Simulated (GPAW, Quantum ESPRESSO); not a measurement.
# Near-edge structure at the Ni K edge of Ni2H (P3m1), part 2 of 5

Aim: the Ni K edge of Ni2H (P3m1) by two routes, a Lanczos recursion (XSpectra) and a sum over empty bands (GPAW), to see which features are robust.

Quantum ESPRESSO 7.5 and GPAW 26.7.0; core-hole supercells, plane-wave PAW LDA.

So far. Step 2 (Ground state of the crystal (Quantum ESPRESSO)): The mesh shows no gap, so the system is treated as a metal and the core electron is put at the Fermi level (neutral cell). Step 3 (Spectrum without a core hole, Ni atom 1 (Quantum …): Main maxima below 30 eV (height): 17.4 eV (1.72), 19.5 eV (1.80), 22.7 eV (1.48) and 28.2 eV (1.30). A K edge sees empty p states.

### 5. The atom with a core hole (Quantum ESPRESSO)

Level of this step: all-electron atom with a core hole and its PAW potential, LDA, scalar-relativistic (Quantum ESPRESSO).

The frozen core must hold the hole, so the absorber gets a data set of its own.

Input file Ni.lda-n-kjpaw-1sch.ld1.in:

```
&input
   title='Ni', zed=28., rel=1, iswitch=3, dft='PZ',
   config='1s1 2s2 2p6 3s2 3p6 4s2 4p0 3d9'
/
&inputp
   file_pseudopw='Ni.lda-n-kjpaw-1sch.UPF', author='',
   lpaw=.true.,
   pseudotype=3,
   lloc=-1,
   rcloc=2.1,
   which_augfun='PSQ',
   rmatch_augfun_nc=.true.,
   nlcc=.true.,
   new_core_ps=.true.,
   rcore=1.0,
   tm=.true.,
   zval=11,
   lgipaw_reconstruction=.true., use_paw_as_gipaw=.true.
/
6
4S  1  0  2.00  0.00  1.30  2.20  0.0
4S  1  0  0.00  6.30  1.30  2.20  0.0
4P  2  1  0.00  0.00  1.30  2.20  0.0
4P  2  1  0.00  6.50  1.30  2.20  0.0
3D  3  2  9.00  0.00  1.30  1.80  0.0
3D  3  2  0.00  -0.40  1.30  1.80  0.0
```

Command:

```
$ ld1.x < Ni.lda-n-kjpaw-1sch.ld1.in > Ni.lda-n-kjpaw-1sch.ld1.out
```

Output:

```text
     [... banner and references ...]
PAW data will be used for GIPAW calculation
     --------------------------- All-electron run ----------------------------

     Ni
     scalar relativistic calculation

     atomic number is 28.00
     dft =PZ   lsd =0 sic =0 latt =0  beta=0.20 tr2=1.0E-14
     Exchange-correlation= PZ
                           (   1   1   0   0   0   0   0)
     mesh =1195 r(mesh) =  98.77016 a.u. xmin = -7.00 dx = 0.01250
     1 Ry =  13.60569312 eV, c = 137.03599908

     n l     nl                  e(Ry)          e(Ha)          e(eV)
     1 0     1S 1( 1.00)      -625.5175      -312.7587     -8510.5985
     2 0     2S 1( 2.00)       -76.5321       -38.2661     -1041.2727
     2 1     2P 1( 6.00)       -67.5828       -33.7914      -919.5115
[...]
final scf error:  6.0E-15 reached in  25 iterations

     Etot =   -2422.963619 Ry,   -1211.481809 Ha,  -32966.099443 eV

     Ekin =    2449.761399 Ry,    1224.880700 Ha,   33330.701820 eV
     Encl =   -5980.498563 Ry,   -2990.249281 Ha,  -81368.828166 eV
     Eh   =    1215.055174 Ry,     607.527587 Ha,   16531.667824 eV
     Exc  =    -107.281629 Ry,     -53.640814 Ha,   -1459.640922 eV

     normalization and overlap integrals

     s(1S/1S) =  1.000000  <r> =   0.0536  <r2> =    0.0039  r(max) =   0.0353
     s(1S/2S) = -0.003855
     s(1S/3S) = -0.001432
     s(1S/4S) = -0.000346
     s(2S/2S) =  1.000000  <r> =   0.2391  <r2> =    0.0674  r(max) =   0.2004
[...]
s(2P/2P) =  1.000000  <r> =   0.2074  <r2> =    0.0527  r(max) =   0.1581
     s(2P/3P) = -0.000683
     s(2P/4P) = -0.000103
     s(3S/3S) =  1.000000  <r> =   0.7205  <r2> =    0.6004  r(max) =   0.6174
[...]
Ekin =    2449.761399 Ry,    1224.880700 Ha,   33330.701820 eV
     Encl =   -5980.498563 Ry,   -2990.249281 Ha,  -81368.828166 eV
     Eh   =    1215.055174 Ry,     607.527587 Ha,   16531.667824 eV
     Exc  =    -107.281629 Ry,     -53.640814 Ha,   -1459.640922 eV

     normalization and overlap integrals

[...]
s(2S/4S) = -0.000199
     s(2P/2P) =  1.000000  <r> =   0.2074  <r2> =    0.0527  r(max) =   0.1581
     s(2P/3P) = -0.000683
     s(2P/4P) = -0.000103
     s(3S/3S) =  1.000000  <r> =   0.7205  <r2> =    0.6004  r(max) =   0.6174
     s(3S/4S) = -0.000116
     s(3P/3P) =  1.000000  <r> =   0.7471  <r2> =    0.6603  r(max) =   0.6174
     s(3P/4P) = -0.000063
     s(4S/4S) =  1.000000  <r> =   2.7447  <r2> =    8.8232  r(max) =   2.1821
     s(4P/4P) =  1.000000  <r> =   4.1575  <r2> =   21.0528  r(max) =   3.0966
     s(3D/3D) =  1.000000  <r> =   0.9526  <r2> =    1.2323  r(max) =   0.5947

     ------------------------ End of All-electron run ------------------------

     ---------------------- Testing the pseudopotential ----------------------

     Ni
     scalar relativistic calculation

     atomic number is 28.00   valence charge is 11.00
     dft = SLA  PZ   NOGX NOGC   lsd =0 sic =0 latt =0  beta=0.20 tr2=1.0E-14
     mesh =1195 r(mesh) =  98.77016 xmin = -7.00 dx = 0.01250

     n l     nl             e AE (Ry)        e PS (Ry)    De AE-PS (Ry)
[...]
2 1     4P   1( 0.00)       -0.09875       -0.09875        0.00000
     3 2     3D   1( 9.00)       -0.74339       -0.74340        0.00000

     eps = 1.6E-15  iter =  4

     Etot =   -2422.963619 Ry,   -1211.481809 Ha,  -32966.099443 eV
     Etotps =  -185.637683 Ry,     -92.818842 Ha,   -2525.729353 eV

     Ekin =     187.049430 Ry,      93.524715 Ha,    2544.937146 eV
     Encl =    -362.496068 Ry,    -181.248034 Ha,   -4932.010263 eV
     Ehrt =      97.090578 Ry,      48.545289 Ha,    1320.984613 eV
     Ecxc =    -107.281624 Ry,     -53.640812 Ha,   -1459.640849 eV
     (Ecc =     -20.644917 Ry,     -10.322458 Ha,    -280.888400 eV)

     ---------------------- End of pseudopotential test ----------------------
```

Run time: 0.74 s. Hardware: 1 MPI rank of Arm Neoverse V1, shared host; peak memory 0.13 GiB.

Removing the core electron and adding it to the valence shell costs the free atom 8342.3 eV.

### 6. Supercell with XCH, Ni atom 1 (Quantum ESPRESSO)

The holes are 5.1 Å apart. The excited electron is kept in the cell, where it fills the lowest empty states and screens the hole.

Input file scf.in:

```
&control
   calculation='scf', prefix='x', pseudo_dir='../pp', outdir='tmp', tprnfor=.true.
/
&system
   ibrav=0, nat=12, ntyp=3, nbnd=61
   ecutwfc=47, ecutrho=270
   occupations='smearing', smearing='mv', degauss=0.015
   nspin=2
   starting_magnetization(1)=0.20
   starting_magnetization(2)=0.20
/
&electrons
   conv_thr=1.2e-07, electron_maxstep=120
   mixing_beta=0.3, mixing_mode='local-TF'
/
ATOMIC_SPECIES
Ni0 1.0 Ni.lda-n-kjpaw-1sch.UPF
Ni 1.0 Ni.lda-n-kjpaw.UPF
H 1.0 H.lda-n-kjpaw.UPF
CELL_PARAMETERS angstrom
  -1.33000053 -2.30362848 -4.33000000
  1.33000053 2.30362848 -4.33000000
  2.66000105 -4.60725697 0.00000000
ATOMIC_POSITIONS crystal
Ni0  0.70633333 0.03966667 0.83333333
Ni   0.70633333 0.03966667 0.33333333
Ni   0.20633333 0.53966667 0.83333333
Ni   0.20633333 0.53966667 0.33333333
Ni   0.26516667 0.93183333 0.16666667
Ni   0.26516667 0.93183333 0.66666667
Ni   0.76516667 0.43183333 0.16666667
Ni   0.76516667 0.43183333 0.66666667
H    0.98650000 0.98650000 0.00000000
H    0.98650000 0.98650000 0.50000000
H    0.48650000 0.48650000 0.00000000
H    0.48650000 0.48650000 0.50000000
K_POINTS automatic
6 6 6 0 0 0
```

Command:

```
$ OMP_NUM_THREADS=1 mpirun --oversubscribe --bind-to none -np 4 pw.x -nk 4 -in scf.in > scf.out
```

Output:

```text
     [... banner and references ...]
[banner, memory and clock lines left out]
using ibrav=0 with symmetry is DISCOURAGED, use correct ibrav instead

     G-vector sticks info

     bravais-lattice index     =            0
     lattice parameter (alat)  =       9.6032  a.u.
     unit-cell volume          =     716.2073 (a.u.)^3
     number of atoms/cell      =           12
     number of atomic types    =            3
     number of electrons       =        85.00
     number of Kohn-Sham states=           61
     kinetic-energy cutoff     =      47.0000  Ry
     charge density cutoff     =     270.0000  Ry
     scf convergence threshold =      1.2E-07
     mixing beta               =       0.3000
     number of iterations used =            8  local-TF  mixing
     Exchange-correlation= SLA  PZ   NOGX NOGC
                           (   1   1   0   0   0   0   0)

     celldm(1)=   9.603176  celldm(2)=   0.000000  celldm(3)=   0.000000
     celldm(4)=   0.000000  celldm(5)=   0.000000  celldm(6)=   0.000000

     crystal axes: (cart. coord. in units of alat)
               a(1) = (  -0.261719  -0.453311  -0.852063 )
               a(2) = (   0.261719   0.453311  -0.852063 )
               a(3) = (   0.523439  -0.906622   0.000000 )

     reciprocal axes: (cart. coord. in units 2 pi/alat)
               b(1) = ( -0.955222 -0.551498 -0.586811 )
               b(2) = (  0.955222  0.551498 -0.586811 )
               b(3) = (  0.955222 -0.551498  0.000000 )

     PseudoPot. #1 for Ni:     Pseudo is Projector augmented-wave + core cor, Zval = 11.0

[...]
ethr =  1.94E-10,  avg # of iterations =  1.9

     Magnetic moment per site  (integrated on atomic sphere of radius R)
     atom   1 (R=0.148)  charge=  8.2645  magn= -0.0120
     atom   2 (R=0.147)  charge=  7.1914  magn=  0.2663
     atom   3 (R=0.147)  charge=  7.1897  magn=  0.2905
[...]
atom  11 (R=0.147)  charge=  1.1025  magn= -0.0043
     atom  12 (R=0.147)  charge=  1.1071  magn= -0.0047

     End of self-consistent calculation

     Number of k-points >= 100: set verbosity='high' to print the bands.

     the Fermi energy is    10.8592 ev

!    total energy              =   -1456.27606310 Ry
     total all-electron energy =    -23684.969803 Ry
     estimated scf accuracy    <       0.00000009 Ry
     smearing contrib. (-TS)   =       0.00782655 Ry
     internal energy E=F+TS    =   -1456.28388965 Ry

     The total energy is F=E-TS. E is the sum of the following terms:
     one-electron contribution =    -152.16480129 Ry
     hartree contribution      =     194.64426936 Ry
     xc contribution           =    -334.00766241 Ry
     ewald contribution        =    -536.28504485 Ry
     one-center paw contrib.   =    -628.47065046 Ry

     total magnetization       =     1.82 Bohr mag/cell
     absolute magnetization    =     2.05 Bohr mag/cell

     convergence has been achieved in  16 iterations

     Forces acting on atoms (cartesian axes, Ry/au):

     atom    1 type  1   force =     0.00007690   -0.00004440    0.06775465
     atom    2 type  2   force =    -0.00230988   -0.00101241    0.04347365
     atom    3 type  2   force =     0.00221952   -0.00128144    0.04529830
[...]
atom   11 type  3   force =     0.00838873    0.00471800   -0.00759160
     atom   12 type  3   force =     0.00001974   -0.00001140    0.00075707

     Total force =     0.137460     Total SCF correction =     0.000955

     XML data file, charge density, pseudopotentials, collected wavefunctions
```

Elapsed: 5.2 min, on 4 MPI ranks; peak memory 0.28 GiB.

Energy with the hole: -322250.431 eV, cores included.

[end of part 2 of 5]

[Banner, clock and machine lines of the logs are left out without a mark of their own.]

[Logs are printed without paths, hosts, clocks, repeated set-up lines and the standing remarks that a program may print on its own settings, such as how far it seeks lower states.]

[Hosts, paths, dates, database ids (printed as entryN), source tags and the programs' standing remarks are cut or masked in the printed files.]

[Lists of maxima count a maximum above −3 eV only where it reaches 4 % of the highest in the window and stands out from its surroundings by 2 % of it (1.5 % where it reaches 55 %); shoulders and weaker maxima are passed over, and of the rest the first, up to two pre-edge ones and the few strongest are named.]
